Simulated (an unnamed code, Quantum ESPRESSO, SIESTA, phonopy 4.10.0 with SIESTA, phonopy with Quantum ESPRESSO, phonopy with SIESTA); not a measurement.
# InH3 (Pm-3m): converging finite-displacement phonons, part 3 of 3

Wanted: convergence of finite-displacement phonons of InH3 (Pm-3m).

Quantum ESPRESSO 7.5; DFT LDA, plane waves, GBRV ultrasoft pseudopotentials (first level; the others are named where they enter).

So far, highest optical zone-centre mode (no LO-TO term) (cm⁻¹): step 5 (from forces to phonons, Quantum ESPRESSO LDA (own cell)) 1560; step 7 (force constants by phonopy, cutoff 600 Ry) 1561; step 10 (force constants by phonopy, cutoff 80 Ry) 1553; step 13 (force constants by phonopy, cutoff 150 Ry) 1564; step 16 (from forces to phonons, cutoff 250 Ry) 1569.

The structure was built from a prototype and need not be the compound's stable phase.

## (18) Forces on displaced atoms, cutoff 400 Ry

Level of this step: DFT LDA, numerical atomic orbitals (DZP), PseudoDojo norm-conserving pseudopotentials converted to PSML (SIESTA).

Contents of forces.py:

```python
import os
import numpy as np
from ase.io import read, write
from ase.units import Rydberg
from ase.calculators.siesta import Siesta
from ase.calculators.siesta.parameters import Species
from glob import glob

def calculator(label):
    return Siesta(label='siesta', directory=label, command='mpirun -n 4 siesta < PREFIX.fdf > PREFIX.out', xc='PW92', basis_set='DZP',
                  energy_shift=0.005 * Rydberg, mesh_cutoff=400 * Rydberg, spin='non-polarized', pseudo_path=os.path.abspath('pseudo'), symlink_pseudos=True,
                  species=[Species(symbol=e, basis_set='DZP', pseudopotential=e + '.psml') for e in ['In', 'H']],
                  fdf_arguments={'kgrid.MonkhorstPack': ['12 0 0 0.0', '0 12 0 0.0', '0 0 12 0.0'], 'SCF.DM.Tolerance': 1e-6, 'MaxSCFIterations': 200, 'SCF.MustConverge': True,
                                 'ElectronicTemperature': '0.1 eV', 'SCF.Mixer.Weight': 0.2, 'SCF.Mixer.History': 8, 'Diag.ParallelOverK': True})

forces = []
for name in sorted(glob('POSCAR-*')):
    atoms = read(name, format='vasp')
    atoms.calc = calculator(name.replace('POSCAR', 'disp'))
    forces.append(atoms.get_forces())
    print(name, 'energy', round(atoms.get_potential_energy(), 6), 'eV  largest force', round(float(abs(forces[-1]).max()), 5), 'eV/A', flush=True)
np.save('forces.npy', np.array(forces))
```

Contents of POSCAR:

```
In H 
 1.0000000000000000
     3.7901661999999980    0.0000000000000000    0.0000000000000000
     0.0000000000000000    3.7901661999999980    0.0000000000000000
     0.0000000000000000    0.0000000000000000    3.7901661999999980
 In  H  
   1   3
Direct
  0.0000000000000000  0.0000000000000000  0.0000000000000000
  0.5000000000000000  0.0000000000000000  0.0000000000000000
  0.0000000000000000  0.5000000000000000  0.0000000000000000
  0.0000000000000000  0.0000000000000000  0.5000000000000000
```

Contents of displace.py:

```python
import phonopy
from phonopy.interface.calculator import read_crystal_structure, write_supercells_with_displacements

cell, info = read_crystal_structure('POSCAR', interface_mode='vasp')
ph = phonopy.Phonopy(cell, supercell_matrix=[1, 1, 1], primitive_matrix='P')
ph.generate_displacements(distance=0.02)
write_supercells_with_displacements('vasp', ph.supercell, ph.supercells_with_displacements)
ph.save('phonopy_disp.yaml')
print(len(ph.supercells_with_displacements), 'displaced supercells of', len(ph.supercell), 'atoms')
```

Started as:

```console
$ python displace.py
$ python forces.py
```

Log:

```text
POSCAR-001 energy -1847.732592 eV  largest force 0.1144 eV/A
POSCAR-002 energy -1847.732622 eV  largest force 0.12087 eV/A
```

The largest force components lie between 0.11 and 0.12 eV/Å.

## (19) From forces to phonons, cutoff 400 Ry

Contents of phonons.py:

```python
import numpy as np
import phonopy

ph = phonopy.load('phonopy_disp.yaml', produce_fc=False, is_nac=False)
f = np.load('forces.npy')
ph.forces = f - f.mean(axis=1, keepdims=True)
ph.produce_force_constants()
ph.symmetrize_force_constants()
ph.run_qpoints([[0, 0, 0]])
print('THz', np.round(ph.qpoints.frequencies[0], 3))
ph.set_irreps([0, 0, 0], degeneracy_tolerance=0.05)
ph.show_irreps()
```

Started as:

```console
$ python phonons.py
```

Log:

```text
THz [ 0.     0.     0.    10.079 10.079 10.079 12.455 12.455 12.455 46.869
 46.869 46.869]

-------------------------------
  Irreducible representations
-------------------------------
q-point: [0. 0. 0.]
Point group: m-3m
Point group at q-point: m-3m

Original rotation matrices:

     1         2         3         4         5         6
 --------  --------  --------  --------  --------  --------
  1  0  0  -1  0  0   0 -1  0   0  1  0  -1  0  0   1  0  0
  0  1  0   0 -1  0   1  0  0  -1  0  0   0 -1  0   0  1  0
  0  0  1   0  0 -1   0  0  1   0  0 -1   0  0  1   0  0 -1

     7         8         9        10        11        12
 --------  --------  --------  --------  --------  --------
[...]
13        14        15        16        17        18
 --------  --------  --------  --------  --------  --------
[...]
37        38        39        40        41        42
[...]
43        44        45        46        47        48
[...]
Transformation matrix:

 1.000  0.000  0.000
 0.000  1.000  0.000
 0.000  0.000  1.000
[...]
C4^2       sgh       C2        sgd       C3        S6
[...]
C2        sgd       C3        S6        C4        S4
[...]
C3        S6        C2        sgd       C3        S6
[...]
C4        S4        C3        S6        C4        S4
[...]
C3        S6        C2        sgd       C3        S6
 --------  --------  --------  --------  --------  --------
[...]
C2        sgd       C3        S6        C4        S4
 --------  --------  --------  --------  --------  --------
[...]
0  0 -1   0  0  1   0  0 -1   0  0  1   0  0 -1   0  0  1
  0 -1  0   0  1  0  -1  0  0   1  0  0   0  1  0   0 -1  0

Character table:

  1 (  -0.000): T1u
    ( 3,   0.0) ( 3, 180.0) ( 1,   0.0) ( 1, 180.0) ( 1, 180.0) ( 1,   0.0)
    ( 1,   0.0) ( 1, 180.0) ( 1, 180.0) ( 1,   0.0) ( 1, 180.0) ( 1,   0.0)
    ( 1, 180.0) ( 1,   0.0) ( 1, 180.0) ( 1,   0.0) ( 0,   0.0) ( 0,   0.0)
[...]
4 (  10.079): T1u
[...]
7 (  12.455): T2u
[...]
10 (  46.869): T1u
[...]
( 0,   0.0) ( 0,   0.0) ( 1, 180.0) ( 1,   0.0) ( 0,   0.0) ( 0,   0.0)
    ( 1, 180.0) ( 1,   0.0) ( 0,   0.0) ( 0,   0.0) ( 1,   0.0) ( 1, 180.0)
```

The highest optical mode goes from 1560 cm⁻¹ in the first run to 1563 cm⁻¹ in the same cell.

## (20) The two compared: Quantum ESPRESSO LDA GBRV ultrasoft 40 (own cell) and SIESTA LDA DZP, grid 400 Ry

Numbers from this step:

* root-mean-square difference: 9.29 cm⁻¹
* largest difference: 13.47 cm⁻¹

Optical modes, paired by symmetry label. Frequencies side by side, by row:

| q (reciprocal lattice) | mode | Quantum ESPRESSO LDA GBRV ultrasoft 40 (own cell) (cm⁻¹) | SIESTA LDA DZP, grid 400 Ry (cm⁻¹) |
| --- | --- | --- | --- |
| 0 0 0 | 4 | 349.6 | 336.2 |
| 0 0 0 | 5 | 349.6 | 336.2 |
| 0 0 0 | 6 | 349.6 | 336.2 |
| 0 0 0 | 7 | 423.7 | 415.5 |
| 0 0 0 | 8 | 423.7 | 415.5 |
| 0 0 0 | 9 | 423.7 | 415.5 |
| 0 0 0 | 10 | 1560 | 1563 |
| 0 0 0 | 11 | 1560 | 1563 |
| 0 0 0 | 12 | 1560 | 1563 |

The largest difference on the solved modes is 13.5 cm⁻¹, 0.86 % of the first level's highest frequency, on a mode that goes from 350 to 336 cm⁻¹.

## (21) All levels side by side

Results are set side by side.

Optical modes at the zone centre, no LO-TO term. Levels:

| level | volume (Å³/atom) | highest (cm⁻¹) | median (cm⁻¹) | lowest optical (cm⁻¹) | imaginary modes |
| --- | --- | --- | --- | --- | --- |
| Quantum ESPRESSO LDA GBRV ultrasoft 40 (own cell) | 13.61 | 1560 | 423.7 | 349.6 | 0 |
| SIESTA LDA DZP, grid 600 Ry | 13.61 | 1561 | 417.5 | 331.4 | 0 |
| SIESTA LDA DZP, grid 80 Ry | 13.61 | 1554 | 376.4 | 317.4 | 0 |
| SIESTA LDA DZP, grid 150 Ry | 13.61 | 1564 | 425.3 | 330.4 | 0 |
| SIESTA LDA DZP, grid 250 Ry | 13.61 | 1569 | 418.5 | 330.3 | 0 |
| SIESTA LDA DZP, grid 400 Ry | 13.61 | 1563 | 415.5 | 336.2 | 0 |

The highest mode spans 1553.5 to 1569.0 cm⁻¹ over the rows.

## (22) Results

| Item | Value |
| --- | --- |
| space group after relaxation | Pm-3m |
| highest and lowest optical mode, Quantum ESPRESSO LDA GBRV ultrasoft 40 (own cell) | 1560 and 350 cm⁻¹ |
| highest and lowest optical mode, SIESTA LDA DZP, grid 600 Ry | 1561 and 331 cm⁻¹ |
| highest and lowest optical mode, SIESTA LDA DZP, grid 80 Ry | 1554 and 317 cm⁻¹ |
| highest and lowest optical mode, SIESTA LDA DZP, grid 150 Ry | 1564 and 330 cm⁻¹ |
| highest and lowest optical mode, SIESTA LDA DZP, grid 250 Ry | 1569 and 330 cm⁻¹ |
| highest and lowest optical mode, SIESTA LDA DZP, grid 400 Ry | 1563 and 336 cm⁻¹ |
| highest optical zone-centre mode (no LO-TO term) (first level) | 1560 cm⁻¹ |

What this shows: Beside grid 600 Ry, grid 150 Ry, grid 250 Ry and grid 400 Ry hold all modes within the tolerance of 16 cm⁻¹, while grid 80 Ry moves one by 41.1 cm⁻¹. Against the plane-wave reference grid 600 Ry misses by 0.71 % of its highest frequency (root mean square), an offset that the series doesn't resolve (program, basis, potentials). With Quantum ESPRESSO LDA the optical modes of InH3 at the zone centre run from 350 to 1560 cm⁻¹, so it is stable at Γ. No row of the table has an imaginary mode at the zone centre; other wavevectors were not solved. All members share one cell. These are harmonic frequencies at zero temperature: anharmonic shifts and linewidths and thermal expansion are left out. In a metal the frequencies hang on the k mesh and the smearing, most of all near Kohn anomalies. The unnamed code's run uses PAW files made for PBE under another functional. The structure is a hypothetical one, built on a prototype. The electrons are smeared by 0.1 eV in the forces, which acts like an electron temperature; in a metal or semimetal, modes can move by several per cent with it and with the k mesh.

[Host names and launcher messages were left out of these logs when they were recorded.]

[Logs are printed without paths, hosts, clocks, repeated set-up lines and the standing remarks that a program may print on its own settings, such as how far it seeks lower states.]

[Hosts, paths, dates, database ids (printed as entryN), source tags and the programs' standing remarks are cut or masked in the printed files.]
